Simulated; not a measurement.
# Random alloy of the zinc-blende GaP-InP line, x = 0.25 (64 atoms), relaxed: mesh and functional compared

Which bonds does the relaxation leave, and how do the Kohn-Sham gap, forces and pressure change with k-mesh and functional?

Calculated with an electronic-structure code: Kohn-Sham DFT, PBE, PAW (set soft_2), plane waves; cutoff 420 eV, Γ point, fermi-dirac smearing of 0.025 eV.

**The cell**

The cell holds 64 atoms: 24 Ga, 32 P and 8 In. Its edges and angles: a = 11.245 Å, b = 11.245 Å, c = 11.245 Å, α = 90.0°, β = 90.0°, γ = 90.0°. It derives from GaP (zinc-blende GaP-InP) and InP, repeated 2×2×2. Zinc-blende GaP-InP: 64 atoms, 8 of 32 Ga sites given to In at random, cell and internal coordinates interpolated linearly between the end members (Vegard's rule); not relaxed, displaced by a Gaussian of 0.02 Å. Lattice constants are starting values near those of PBE.

Cell and atoms were relaxed with PBE. The walk converged after 4 steps by the program's count, with a largest force component of 0.00732 eV/Å; it began at an r.m.s. force component of 0.57 eV/Å. The edges went from 11.245, 11.245, 11.245 to 11.248, 11.256, 11.251 Å, and the volume from 22.218 to 22.256 Å³ an atom (+0.2 %).

The input of the reference single point:

```yaml
crystal:
  lattice:
    - [11.24756, -0.00044, -0.00137]
    - [-0.00044, 11.2564, -0.00066]
    - [-0.00137, -0.00066, 11.25059]
  atoms:
    - { symbol: Ga, position: [0.00064, 0.00418, 0.99975] }
    - { symbol: P, position: [0.12678, 0.12532, 0.12329] }
    - { symbol: Ga, position: [0.00276, 0.24788, 0.24541] }
    - { symbol: P, position: [0.1327, 0.36716, 0.36695] }
    [... 58 atom lines left out ...]
    - { symbol: Ga, position: [0.74534, 0.7549, 0.50086] }
    - { symbol: P, position: [0.86188, 0.87778, 0.62708] }
kpoints:
  mp_grid: { grid: [1, 1, 1] }
hamiltonian:
  xc: pbe
scf:
  occupations: { method: fermi_dirac, width: 0.025 }
output:
  forces: true
  stress: true
  populations: true
  dos:
    method: { smearing: { sigma: 0.08 } }
    de: 0.05
    projected: { site_lists: { Ga: [Ga], In: [In], P: [P] } }
  eigenvalues: true
  write_density: true
  write_potential: true
  volumetric_format: npy
```

**Bonds after relaxation**

Bonds by pair of elements; cutoffs follow the first minimum of g(r), held within bounds set by covalent radii, and pairs that aren't listed don't count as bonded:

| pair A-B | cutoff (Å) | bonds | mean length (Å) | spread (Å) | shortest (Å) | B about A | A about B |
| --- | --- | --- | --- | --- | --- | --- | --- |
| P-Ga | 2.83 | 96 | 2.40 | 0.015 | 2.36 | 3 | 4 |
| P-In | 2.98 | 32 | 2.54 | 0.011 | 2.52 | 1 | 4 |

How many atoms have how many bonded neighbours:

| element | mean | 4 |
| --- | --- | --- |
| Ga | 4 | 24 |
| In | 4 | 8 |
| P | 4 | 32 |

**Levels of theory**

Single points at the relaxed geometry:

| functional | k-mesh | Kohn-Sham gap (eV) | pressure (GPa) | r.m.s. force component (eV/Å) | SCF cycles | time |
| --- | --- | --- | --- | --- | --- | --- |
| PBE | 1×1×1 | 1.077 | 0.00 | 0.003 | 8 | 31 s |
| PBE | 2×2×2 | 1.090 | -0.25 | 0.009 | 8 | 5.1 min |
| HSE06 | 1×1×1 | 1.994 | -1.88 | 0.020 | 23 | 7.8 min |
| r2SCAN | 1×1×1 | 1.527 | -2.20 | 0.010 | 9 | 67 s |
| PBEsol | 1×1×1 | 0.993 | -2.78 | 0.006 | 8 | 27 s |

The gap is that between the highest filled and lowest empty Kohn-Sham level on the run's k-points. Cutoffs: 420 eV for PBE, HSE06 and PBEsol; 500 eV for r2SCAN. Times come from shared hosts and are rough.

**Findings**

The Kohn-Sham gap is 1.08 eV with PBE on the 1×1×1 mesh and 1.09 eV on 2×2×2. On the 1×1×1 mesh HSE06 changes the gap by +0.92 eV against PBE. Carrying that shift over to the 2×2×2 mesh gives 1.09 + 0.92 = 2.01 eV, an estimate that takes the shift to be alike at all k-points. On the reference's mesh the gap changes with r2SCAN by +0.45 eV and PBEsol by -0.08 eV. Against the reference the pressure changes with HSE06 by -1.9 GPa, r2SCAN by -2.2 GPa and PBEsol by -2.8 GPa; a negative change means a smaller volume than PBE would take. The denser mesh moves the energy by -69.8 meV/atom and the pressure by -0.25 GPa, so the reference mesh, on which the relaxation ran, isn't converged.

Limits: All single points share the geometry relaxed with PBE. One random arrangement of the atoms on their sites. In some runs the program notes that it cut back its work space to fit the memory limit, the exchange threshold is loose for the stress and the SCF threshold is loose for the stress.

Wall times in the study that this comes from, which may hold more runs than are used here (InGa3P4, 64 atoms), all on 4 threads of Arm Neoverse V1, shared host:

| run | level | k-mesh | cutoff | wall time |
| --- | --- | --- | --- | --- |
| SCF | PBE | 1×1×1 | 420 eV | 20 s |
| cell relaxation | PBE | 1×1×1 | 420 eV | 80 s |
| SCF and DOS | PBE | 1×1×1 | 420 eV | 31 s |
| SCF and DOS | PBE | 2×2×2 | 420 eV | 5.1 min |
| SCF and DOS | HSE06 | 1×1×1 | 420 eV | 7.8 min |
| SCF and DOS | r2SCAN | 1×1×1 | 500 eV | 67 s |
| SCF and DOS | PBEsol | 1×1×1 | 420 eV | 27 s |

[Logs are printed without paths, hosts, clocks, repeated set-up lines and the standing remarks that a program may print on its own settings, such as how far it seeks lower states.]

[Hosts, paths, dates, database ids (printed as entryN), source tags and the programs' standing remarks are cut or masked in the printed files.]
